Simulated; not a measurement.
# Ta2CS2 MXene monolayer in a perpendicular field

What dipole does a perpendicular field induce in the Ta2CS2 MXene monolayer? A positive field points along +c.

Main program and level: unnamed code; plane-wave DFT, PBE-D3(BJ), built-in PAW.

## (1) The structure

The cell holds 5 atoms: 2 S, 2 Ta and 1 C. Cell: a = 3.226 Å, b = 3.226 Å, c = 43.216 Å, α = 90.0°, β = 90.0°, γ = 120.0°. Vacuum lies along c.

## (2) Relaxing the slab

The starting cell is a guess, so the in-plane lattice and the atoms are relaxed first, with the slab cut off from its images along the normal.

input.yaml reads:

```yaml
crystal:
  lattice:
    - [3.22608, 0.0, 0.0]
    - [-1.61304, 2.7938672346, 0.0]
    - [0.0, 0.0, 43.2163980777]
  atoms:
    - { symbol: S, position: [0.3333333333, 0.6666666667, 0.4292352168] }
    - { symbol: Ta, position: [0.6666666667, 0.3333333333, 0.470545319] }
    - { symbol: C, position: [0.0, 0.0, 0.5] }
    - { symbol: Ta, position: [0.3333333333, 0.6666666667, 0.529454681] }
    - { symbol: S, position: [0.6666666667, 0.3333333333, 0.5707647832] }
  periodic: [true, true, false]
kpoints:
  mp_grid: { grid: [12, 12, 1] }
hamiltonian:
  xc: pbe
  dispersion: d3bj
scf:
  occupations: { method: fermi_dirac, width: 0.05 }
  convergence: { dr2_threshold: 1.0e-09 }
relax:
  f_tol: 0.004
  max_steps: 90
  cell: {}
output:
  write_potential: true
  write_density: true
  volumetric_format: npy
```

Launch:

```console
$ dft run input.yaml --threads 2 --pin off --max-ram 3072MiB --backend cpu --events-out ev --progress --plain --runs-dir out
```

Numbers of over 12 decimals in the logs are rounded to 6 here.

What it wrote:

```text
Warning: relax.cell: scf.convergence.dr2_threshold = 1e-9 eV is looser than the 1.92501461973e-10 eV advised for a relaxation that steers and ends on the stress (1e-10 eV for each atom of the cell: 5, times the square of relax.cell.stress_2d_tol = 0.05 N/m over 16.1 Å (the atoms' height at the walk's start and 5 Å past either face), 3.102e-2 GPa, over a crystal's default 0.05). What an SCF threshold leaves in a stress goes as its square root, and in the free energy as the threshold itself, and one threshold admits the most on a small cell: [figures from the program's tests cut] Set scf.convergence.dr2_threshold to 1.92501461973e-10 eV or tighter. [rest of the remark cut]
Engine: dft, aarch64-unknown-linux-gnu
Pseudopotentials: kind: paw
Pseudopotential: S, paw, valence charge 6, recommended cutoff 420 eV (normal), S.paw
Pseudopotential: Ta, paw, valence charge 13, recommended cutoff 420 eV (normal), Ta.paw
Pseudopotential: C, paw, valence charge 4, recommended cutoff 420 eV (normal), C.paw
Functional definition: PBE
  parameter kappa = 0.804
  parameter beta = 0.066725
  exchange = pbe_x(kappa = kappa, mu = beta*pi^2/3)
  correlation = pbe_c(beta = beta)
Crystal: 5 atoms, lattice volume = 389.520 Å³
Basis set: ecut = 420 eV, 7741 PW (Γ), exchange–correlation on 48×48×600 points (8 copies of the dense FFT grid, shifted against one another)
Bands: 26, of which v1, the nominal top of the filled ones, is band 21 counted from 1 (20 counted from 0)
Symmetry: 12 space group operations
Space group: P-3m1 (ITA 164), of the structure as read, at distance tolerance 7.3e-5 Å
k-points: 19 of 144
Non-local potential: S, projectors of the file, l = 0: 2, l = 1: 2, l = 2: 2
Non-local potential: Ta, projectors of the file, l = 0: 3, l = 1: 2, l = 2: 2, l = 3: 1
Non-local potential: C, projectors of the file, l = 0: 2, l = 1: 2, l = 2: 1
PAW form: soft (Blöchl's): semilocal exchange-correlation on the pseudo side does not see the compensation charge
PAW one-centre angular grid: S, 110 points (default); XC on 64 Gauss nodes
PAW one-centre angular grid: Ta, 590 points (default); XC on 64 Gauss nodes
PAW one-centre angular grid: C, 110 points (default); XC on 64 Gauss nodes
Initial density: superposition of atomic densities (neutral atoms: chi_scale 0, normalization atom), corrected by the library's trained network
Initial wavefunctions: pseudopotential atomic-orbital guess
Functional: x = pbe(κ = 0.804, μ = 0.219515), c = pbe(β = 0.066725)
SCF iter   1: F=—  HF=-21925.524013 eV  |F-HF|=—  |Δ(HF+E_count)|=         —  Δρ=1.76e-3  dr2=6.50e-2  ethr=1.77e-3  ⟨swp⟩=14.1  Hψ=3863  notcnv=0
preconditioner: auto → LDOS  [metal: Δε(μ)=0.069 eV  Ē_g=7.717 eV  σ=0.050 eV  W_gap=0.33  n_scr=24 (ndim 8)  ℏωp=9.6 eV  f_vac=0.770  D(μ)=2.02/eV (n_scr^D=12)  β→1.0]
SCF iter   2: F=—  HF=-21925.524124 eV  |F-HF|=—  |Δ(HF+E_count)|=   1.12e-4  Δρ=6.50e-4  dr2=4.55e-3  ethr=1.55e-4  ⟨swp⟩=4.0  Hψ=1272  notcnv=0  defer=1
SCF iter   3: F=—  HF=-21925.523871 eV  |F-HF|=—  |Δ(HF+E_count)|=   2.53e-4  Δρ=1.90e-4  dr2=4.38e-4  ethr=1.08e-5  ⟨swp⟩=3.3  Hψ=990  notcnv=0  defer=1
SCF iter   4: F=—  HF=-21925.523869 eV  |F-HF|=—  |Δ(HF+E_count)|=   2.16e-6  Δρ=5.66e-5  dr2=1.80e-5  ethr=1.04e-6  ⟨swp⟩=3.5  Hψ=1111  notcnv=0  defer=1
SCF iter   5: F=—  HF=-21925.523877 eV  |F-HF|=—  |Δ(HF+E_count)|=   7.90e-6  Δρ=1.16e-5  dr2=3.07e-7  ethr=4.28e-8  ⟨swp⟩=3.4  Hψ=1158  notcnv=0  defer=1
SCF iter   6: F=—  HF=-21925.523703 eV  |F-HF|=—  |Δ(HF+E_count)|=   1.73e-4  Δρ=2.50e-6  dr2=1.65e-8  ethr=7.31e-10  ⟨swp⟩=3.9  Hψ=1286  notcnv=0  defer=1
SCF iter   7: F=-21925.523703 eV  HF=-21925.523703 eV  |F-HF|=1.26e-8  |Δ(HF+E_count)|=   9.33e-8  Δρ=6.70e-7  dr2=9.13e-10  ethr=2.38e-12  ⟨swp⟩=15.2  Hψ=5021  notcnv=0
SCF 1 converged in 7 iterations: F = -21925.523703 eV  dr2 = 9.13e-10
  greatest PAW one-centre occupation: 0.999 electrons in one spin orbital (limit 2), on the Ta atom at site 3 (counted from 0), in its partial waves of l = 0
relax step   1: F+E_penalty+E_count = -21925.52370336 eV  Δ(F+E_penalty+E_count) = +0.000e0 eV  max|allowed force component| = 1.952e0 eV/Å  Δτ_max = 0.0000 Å  P = -4.967 N/m  Ω = 389.520 Å³  fix = [c, alpha, beta]  reactions: c -0.000 N/m  (7 SCF iters, accepted)
Crystal: 5 atoms, lattice volume = 388.713 Å³
Initial density: handed on by an earlier stage of this run
Initial wavefunctions: those handed on with the density
iter 1 solved again at ethr=7.68e-4 eV; its pass at ethr=3.10e-3 eV (dr2=3.22e-1 eV) is discarded
SCF iter   1: F=—  HF=-21926.018834 eV  |F-HF|=—  |Δ(HF+E_count)|=         —  Δρ=5.85e-3  dr2=3.37e-1  ethr=7.68e-4  ⟨swp⟩=2.6  Hψ=4739  notcnv=0
preconditioner: auto → LDOS  [metal: Δε(μ)=0.057 eV  Ē_g=8.089 eV  σ=0.050 eV  W_gap=0.28  n_scr=24 (ndim 8)  ℏωp=9.6 eV  f_vac=0.782  D(μ)=1.95/eV (n_scr^D=12)  β→1.0]
SCF iter   2: F=—  HF=-21925.987087 eV  |F-HF|=—  |Δ(HF+E_count)|=   3.17e-2  Δρ=2.26e-3  dr2=5.73e-2  ethr=7.68e-4  ⟨swp⟩=4.6  Hψ=1039  notcnv=0
SCF iter   3: F=—  HF=-21925.976100 eV  |F-HF|=—  |Δ(HF+E_count)|=   1.10e-2  Δρ=6.72e-4  dr2=4.73e-3  ethr=1.36e-4  ⟨swp⟩=3.9  Hψ=1182  notcnv=0  defer=2
SCF iter   4: F=—  HF=-21925.975327 eV  |F-HF|=—  |Δ(HF+E_count)|=   7.73e-4  Δρ=1.35e-4  dr2=1.03e-4  ethr=1.13e-5  ⟨swp⟩=3.5  Hψ=1038  notcnv=0
SCF iter   5: F=—  HF=-21925.975358 eV  |F-HF|=—  |Δ(HF+E_count)|=   3.09e-5  Δρ=3.21e-5  dr2=6.05e-6  ethr=2.46e-7  ⟨swp⟩=3.4  Hψ=1182  notcnv=0
SCF iter   6: F=—  HF=-21925.975413 eV  |F-HF|=—  |Δ(HF+E_count)|=   5.49e-5  Δρ=7.93e-6  dr2=1.69e-7  ethr=1.44e-8  ⟨swp⟩=3.5  Hψ=1194  notcnv=0
SCF iter   7: F=—  HF=-21925.975233 eV  |F-HF|=—  |Δ(HF+E_count)|=   1.80e-4  Δρ=2.42e-6  dr2=2.08e-8  ethr=4.02e-10  ⟨swp⟩=3.7  Hψ=1253  notcnv=0
SCF iter   8: F=-21925.975233 eV  HF=-21925.975233 eV  |F-HF|=1.59e-8  |Δ(HF+E_count)|=   2.74e-8  Δρ=5.32e-7  dr2=5.38e-10  ethr=2.38e-12  ⟨swp⟩=13.7  Hψ=5655  notcnv=0
SCF 2 converged in 8 iterations: F = -21925.975233 eV  dr2 = 5.38e-10
relax step   2: F+E_penalty+E_count = -21925.97523318 eV  Δ(F+E_penalty+E_count) = -4.515e-1 eV  max|allowed force component| = 2.724e-1 eV/Å  Δτ_max = 0.1948 Å  P = +2.118 N/m  Ω = 388.713 Å³  energy of the carried Pulay correction = +9.886e-5 eV  fix = [c, alpha, beta]  reactions: c +0.000 N/m  (8 SCF iters, accepted)
Crystal: 5 atoms, lattice volume = 399.568 Å³
Basis set: ecut = 420 eV, 7933 PW (Γ), exchange–correlation on 48×48×600 points (8 copies of the dense FFT grid, shifted against one another)
iter 1 solved again at ethr=3.11e-5 eV; its pass at ethr=3.10e-3 eV (dr2=1.31e-2 eV) is discarded
SCF iter   1: F=—  HF=-21926.000120 eV  |F-HF|=—  |Δ(HF+E_count)|=         —  Δρ=2.20e-3  dr2=1.35e-2  ethr=3.11e-5  ⟨swp⟩=4.4  Hψ=5202  notcnv=0  defer=1
preconditioner: auto → LDOS  [metal: Δε(μ)=0.036 eV  Ē_g=8.103 eV  σ=0.050 eV  W_gap=0.18  n_scr=24 (ndim 8)  ℏωp=9.5 eV  f_vac=0.784  D(μ)=2.02/eV (n_scr^D=12)  β→1.0]
SCF iter   2: F=—  HF=-21925.998079 eV  |F-HF|=—  |Δ(HF+E_count)|=   2.04e-3  Δρ=5.84e-4  dr2=1.27e-3  ethr=3.11e-5  ⟨swp⟩=2.4  Hψ=806  notcnv=0
SCF iter   3: F=—  HF=-21925.997918 eV  |F-HF|=—  |Δ(HF+E_count)|=   1.61e-4  Δρ=1.71e-4  dr2=1.56e-4  ethr=3.03e-6  ⟨swp⟩=4.0  Hψ=1175  notcnv=0
SCF iter   4: F=—  HF=-21925.997879 eV  |F-HF|=—  |Δ(HF+E_count)|=   3.85e-5  Δρ=3.78e-5  dr2=9.33e-6  ethr=3.70e-7  ⟨swp⟩=3.4  Hψ=1096  notcnv=0
SCF iter   5: F=—  HF=-21925.997797 eV  |F-HF|=—  |Δ(HF+E_count)|=   8.20e-5  Δρ=8.44e-6  dr2=4.64e-7  ethr=2.22e-8  ⟨swp⟩=3.5  Hψ=1138  notcnv=0
SCF iter   6: F=—  HF=-21925.997621 eV  |F-HF|=—  |Δ(HF+E_count)|=   1.76e-4  Δρ=2.14e-6  dr2=1.15e-8  ethr=1.10e-9  ⟨swp⟩=3.9  Hψ=1252  notcnv=0
SCF iter   7: F=-21925.997621 eV  HF=-21925.997621 eV  |F-HF|=1.42e-8  |Δ(HF+E_count)|=   9.71e-8  Δρ=5.02e-7  dr2=7.52e-10  ethr=2.38e-12  ⟨swp⟩=15.4  Hψ=5182  notcnv=0
SCF 3 converged in 7 iterations: F = -21925.997621 eV  dr2 = 7.52e-10
relax step   3: F+E_penalty+E_count = -21925.99762116 eV  Δ(F+E_penalty+E_count) = -2.239e-2 eV  max|allowed force component| = 3.433e-1 eV/Å  Δτ_max = 0.0653 Å  P = -0.488 N/m  Ω = 399.568 Å³  energy of the carried Pulay correction = -1.214e-3 eV  fix = [c, alpha, beta]  reactions: c -0.000 N/m  (7 SCF iters, accepted)
[...]
relax step   4: F+E_penalty+E_count = -21926.00346834 eV  Δ(F+E_penalty+E_count) = -5.847e-3 eV  max|allowed force component| = 2.828e-2 eV/Å  Δτ_max = 0.0147 Å  P = +0.082 N/m  Ω = 397.020 Å³  energy of the carried Pulay correction = -9.090e-4 eV  fix = [c, alpha, beta]  reactions: c +0.000 N/m  (7 SCF iters, accepted)
[...]
relax step   5: F+E_penalty+E_count = -21926.00347739 eV  Δ(F+E_penalty+E_count) = -9.054e-6 eV  max|allowed force component| = 3.873e-3 eV/Å  Δτ_max = 0.0008 Å  P = -0.000 N/m  Ω = 397.225 Å³  energy of the carried Pulay correction = -9.336e-4 eV  fix = [c, alpha, beta]  reactions: c -0.000 N/m  (5 SCF iters, accepted)
[...]
relax step   6: F+E_penalty+E_count = -21926.00456984 eV  Δ(F+E_penalty+E_count) = -1.092e-3 eV  max|allowed force component| = 4.133e-3 eV/Å  Δτ_max = 0.0000 Å  P = +0.020 N/m  Ω = 397.225 Å³  fix = [c, alpha, beta]  reactions: c +0.000 N/m  stress off target by 2.02e-2 N/m on what of the cell is left free  SCF on the basis re-selected at this cell (its energy is not comparable with the rows above)  (4 SCF iters)
[...]
relax step   7: F+E_penalty+E_count = -21926.00457039 eV  Δ(F+E_penalty+E_count) = -5.522e-7 eV  max|allowed force component| = 3.611e-4 eV/Å  Δτ_max = 0.0001 Å  P = +0.016 N/m  Ω = 397.225 Å³  fix = [c, alpha, beta]  reactions: c +0.000 N/m  (4 SCF iters, accepted)
iter 1 solved again at ethr=2.25e-7 eV; its pass at ethr=3.10e-3 eV (dr2=9.45e-5 eV) is discarded
SCF iter   1: F=—  HF=-21926.004836 eV  |F-HF|=—  |Δ(HF+E_count)|=         —  Δρ=7.17e-7  dr2=1.72e-9  ethr=2.25e-7  ⟨swp⟩=6.9  Hψ=6700  notcnv=0
eigensolver tolerance schedule: the retry pair's looser diagonalisation over-reported the residual by 54953.38 of it (diagonalisation noise at an unbounded share of the residual, at the tolerance the schedule requests for it); recorded, not acted on — ethr = c·dr2/N_el stays at c = 1.0e-1
SCF iter   2: F=—  HF=-21926.004570 eV  |F-HF|=—  |Δ(HF+E_count)|=   2.66e-4  Δρ=8.93e-7  dr2=3.38e-9  ethr=4.10e-12  ⟨swp⟩=8.2  Hψ=2752  notcnv=0
SCF iter   3: F=-21926.004570 eV  HF=-21926.004570 eV  |F-HF|=3.57e-10  |Δ(HF+E_count)|=   2.30e-9  Δρ=4.12e-7  dr2=4.77e-10  ethr=2.38e-12  ⟨swp⟩=17.2  Hψ=5499  notcnv=0
SCF 8 converged in 3 iterations: F = -21926.004570 eV  dr2 = 4.77e-10
relax step   8: F+E_penalty+E_count = -21926.00457039 eV  Δ(F+E_penalty+E_count) = +2.328e-10 eV  max|allowed force component| = 3.681e-4 eV/Å  Δτ_max = 0.0000 Å  P = +0.016 N/m  Ω = 397.225 Å³  fix = [c, alpha, beta]  reactions: c +0.000 N/m  stress off target by 1.62e-2 N/m on what of the cell is left free  SCF on the basis re-selected at this cell (its energy is not comparable with the rows above)  (3 SCF iters)
basis re-selected at this cell: Δ(F+E_penalty+E_count) = +2.328e-10 eV, ΔP = -0.000 N/m vs the last step (what re-selecting the basis moved, of the pressure what is left beyond the Pulay correction that the steps carried, after the strain that the cell walked since its last selection, with what the two solves' SCF thresholds leave and, on support functions, any second-order correction that the steps lacked; it is no  [...]
WARN: The output density's exchange-correlation potential varies sharply where the density is thin. Do not read a vacuum level from v_tot or v_xc, or from such a field of the output density. On a cell that repeats whose density bears no net charge and no dipole along the vacuum's axis use v_es (v_loc + v_h of the components); under efield.dipole_correction with no amplitude use v_es + v_field, which holds any externa [...]
SCF converged after 3 iterations
Free energy (F): -21926.004570 eV
Harris-Foulkes:  -21926.004570 eV  (|F-HF|=3.57e-10)
Internal energy: -21925.989137 eV  (E = F + TS)
E sigma→0 (E₀):  -21925.996854 eV
Entropy (-TS):   -0.015433 eV (-3.087 meV/atom)
Fermi energy:    -5.342178 eV
--- Per-component energies (eV) ---
  E_band       = -1072.329401
  E_kinetic    = 1037.115670
  E_local      = -152400.583490  (includes V_loc(G=0)·N_el)
  E_nonlocal   = 112.467944
  E_hartree    = 75533.772274
  E_xc         = -681.650020
  E_vxc        = -645.776063  (∫ρ·V_xc dr)
  E_paw        = -18093.225537  (= ΣΔE_a)
  E_vpaw       = -243.096221  (= ΣTr[D̂ρ^β])
  E_aug_tail   = 0.000322  (compensation charges beyond the density's cutoff)
  E_ewald      = 72567.843392
  E_disp       = -1.729693  (pairwise vdW)
  E_smearing   = -0.015433  (= −TS)
  E_closure    = 0.000000  (closes the sum)
  Σ components = -21926.004570   (vs F -21926.004570, Δ=0.00e0)
--- Forces (eV/Å), atoms counted from 1 ---
  atom   1  S     -0.00000000     0.00000000     0.00036812
  atom   2  Ta     0.00000000     0.00000000    -0.00006825
  atom   3  C      0.00000000     0.00000000     0.00000000
  atom   4  Ta     0.00000000    -0.00000000     0.00006825
  atom   5  S      0.00000000    -0.00000000    -0.00036812
  max |Σ_I F_I| component: 1.16e-18 eV/Å
--- 2D stress c σ (N/m, compression-positive) ---
        0.016165      -0.000000       0.000000
        0.000000       0.016165       0.000000
        0.000000       0.000000       0.000000
  P = ½ c Tr σ = 0.0162 N/m
--- Band table (eV; the first three rows and the last of 19) ---
  k-point 0: bands = [... 17 lower, -7.5319, -6.0591, -6.0591, -5.5848, -5.5848, -5.4805, -3.5124, -3.5124, ... 1 higher]
  k-point 1: bands = [... 17 lower, -7.2477, -6.7710, -6.5449, -5.8708, -5.1766, -4.9664, -3.5409, -3.3380, ... 1 higher]
  k-point 2: bands = [... 17 lower, -7.5756, -7.2100, -6.9501, -6.4131, -4.8292, -4.5141, -3.4877, -2.8282, ... 1 higher]
  k-point 18: bands = [... 17 lower, -9.1502, -8.8509, -8.8509, -4.4542, -4.4542, -4.4154, -2.2859, -2.2859, ... 1 higher]
  the weakly bound empty levels are not read free of the cell's end (no_gap_told)
--- Relaxed structure (6 steps of the walk, 6 accepted, 2 SCFs on fresh bases) ---
  F+E_penalty+E_count = -21926.00457039 eV   max|allowed force component| = 3.681e-4 eV/Å   (the final SCF, on the basis selected at the relaxed cell)
  cell:  # Å, volume = 397.2246 Å³
    - [3.257831, 0.0, 0]
    - [-1.628915, 2.821364, 0]
    - [0, 0, 43.2163980777]
  atoms:
    - { symbol: S, position: [0.333333, 0.666667, 0.434925] }
    - { symbol: Ta, position: [0.666667, 0.333333, 0.472575] }
    - { symbol: C, position: [0, 0, 0.5] }
    - { symbol: Ta, position: [0.333333, 0.666667, 0.527425] }
    - { symbol: S, position: [0.666667, 0.333333, 0.565075] }
```

The job ended after 63 s (2 threads of Arm Neoverse V2, shared host; peak memory 0.67 GiB).

The steps of the relaxation:

```csv
step,energy less that of the first step (eV),largest force component (eV/Å),volume (Å³)
1,0.0000,1.9521,389.52
2,-0.4515,0.2724,388.71
3,-0.4739,0.3433,399.57
4,-0.4798,0.0283,397.02
5,-0.4798,0.0039,397.22
6*,-0.4809,0.0041,397.22
7,-0.4809,0.0004,397.22
8*,-0.4809,0.0004,397.22
```

Relaxation steps marked * repeat the geometry before them on a plane-wave basis chosen anew for their cell, so energy and pressure can jump there.

The run keeps the 12 symmetry operations that it works with, so distortions that break them were not tested.

```csv
cell as run,before,after,change
a (Å),3.226,3.258,+1.0 %
b (Å),3.226,3.258,+1.0 %
```

The atoms that moved most (Å, along periodic axes as changes of fractional coordinates times the final cell, across vacuum about the mean position):

```csv
atom,dx,dy,dz,length
S1,0.000,0.000,0.246,0.246
S5,0.000,0.000,-0.246,0.246
Ta2,0.000,0.000,0.088,0.088
Ta4,0.000,0.000,-0.088,0.088
```

The relaxed structure:

```xyz
5
Lattice="3.2578 0.0000 0.0000 -1.6289 2.8214 0.0000 0.0000 0.0000 43.2164" Properties=species:S:1:pos:R:3
S     0.0000    1.8809   18.7959
Ta    1.6289    0.9405   20.4230
C     0.0000    0.0000   21.6082
Ta    0.0000    1.8809   22.7934
S     1.6289    0.9405   24.4205
```

This step gave:

| Property | Result |
| --- | --- |
| energy at zero smearing | -21925.9969 eV |

The lattice constant a goes from 3.226 to 3.258 Å.

[end of part 1 of 2]

[Logs are printed without paths, hosts, clocks, repeated set-up lines and the standing remarks that a program may print on its own settings, such as how far it seeks lower states.]

[Hosts, paths, dates, database ids (printed as entryN), source tags and the programs' standing remarks are cut or masked in the printed files.]

[Maps of the electrostatic potential energy from the program leave out the sawtooth potential of an applied field or a dipole correction, so their vacuum need not be flat; planar profiles and work functions include it.]
